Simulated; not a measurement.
## CsZnH3 (model cell, started as cubic perovskite with Zn in the octahedra), mode at Γ of 91.2i cm⁻¹, pattern of space group no. 8: energy from the parent against largest atomic shift, fitted and tested on a withheld row

System: CsZnH3 (model cell, started as cubic perovskite with Zn in the octahedra), mode at Γ of 91.2i cm⁻¹, pattern of space group no. 8, 2 Cs, 2 Zn and 6 H in the cell. Cell as run: a = 5.928, b = 5.928, c = 5.313 Å, angles 90.0, 90.0, 90.0°, 10 atoms. From the study “CsZnH3 in P4bm, a phase reached by a soft mode: a soft mode frozen in”.

Method: DFT r2SCAN, scalar-relativistic, plane waves, PAW; PAW set soft_1. Settings shared by all rows: cutoff 500 eV, 4×4×4 k-mesh. Each path keeps the symmetry of its pattern, so a lower phase may lie along a pattern not tried. Spin-orbit coupling is left out, which can matter for the heavy elements here. The starting cell was built on a prototype and not taken from a measurement, so the phase need not exist.

Results; the value marked ? is withheld:

```tsv
largest atomic shift (Å)	energy from the parent (meV/atom)
0	0.000
0.04	-0.026
0.08	-0.104
0.14	-0.309
0.22	-0.711
0.32	-1.301
0.45	-1.821
0.6	?
```

**Question.** Choose a law, fit it, and give the withheld energy from the parent (largest atomic shift = 0.6 Å).

**Law.** Measured from the parent, where it is zero, the energy is expanded in even powers of the amplitude, as for a mode whose two signs are alike. In symbols, E = c2 u² + c4 u⁴ + c6 u⁶, with energy from the parent in meV/atom.

**Fit.** Least squares on 6 rows gives c2 = -16.47, c4 = 36.6146 and c6 = 1.53498.

```tsv
largest atomic shift (Å)	computed	fit	computed − fit
0.04	-0.026	-0.0263	0.0003
0.08	-0.104	-0.1039	-0.0001
0.14	-0.309	-0.3087	-0.0003
0.22	-0.711	-0.7112	0.0002
0.32	-1.301	-1.3009	-0.0001
0.45	-1.821	-1.8210	0.0000
```

The quadratic term is negative, so the parent is unstable along this mode; the fit's minimum lies at u = 0.471 Å, 1.84 meV/atom down.

**Prediction.** At largest atomic shift = 0.6 Å the law predicts -1.1123 meV/atom. The computed value is -1.131 meV/atom, 0.0187 below the prediction (1.7 % of it). The row lies beyond the fitted rows, so this is an extrapolation. The miss is 110 times the rms residual of the fit, 0.0002.

Measured cost of this study's runs, whether or not they are used above (r2SCAN, CsZnH3, cutoff 500 eV), all on 4 threads of Arm Neoverse V1, shared host:

| run | atoms | charge | k-mesh | q-mesh | runs | wall time |
| --- | --- | --- | --- | --- | --- | --- |
| SCF | 5 | 0 | 4×4×4 | – | 1 | 1.8 s |
| cell relaxation | 5 | 0 | 10×10×10 to 12×12×12 | – | 2 | 9.3 to 11 s each |
| DFPT phonons | 5 | 0 | 12×12×12 | various | 2 | 4.1 to 17 min each |
| SCF | 10 | -1 to 0 | 4×4×4 to 10×10×10 | – | 51 | 6.6 to 39 s each |
| cell relaxation | 10 | 0 | 4×4×4 to 10×10×10 | – | 10 | 14 s to 6.7 min each |
| DFPT phonons | 10 | 0 | 4×4×4 to 6×6×6 | – | 5 | 6.3 to 19 min each |

[Logs are printed without paths, hosts, clocks, repeated set-up lines and the standing remarks that a program may print on its own settings, such as how far it seeks lower states.]

[Hosts, paths, dates, database ids (printed as entryN), source tags and the programs' standing remarks are cut or masked in the printed files.]
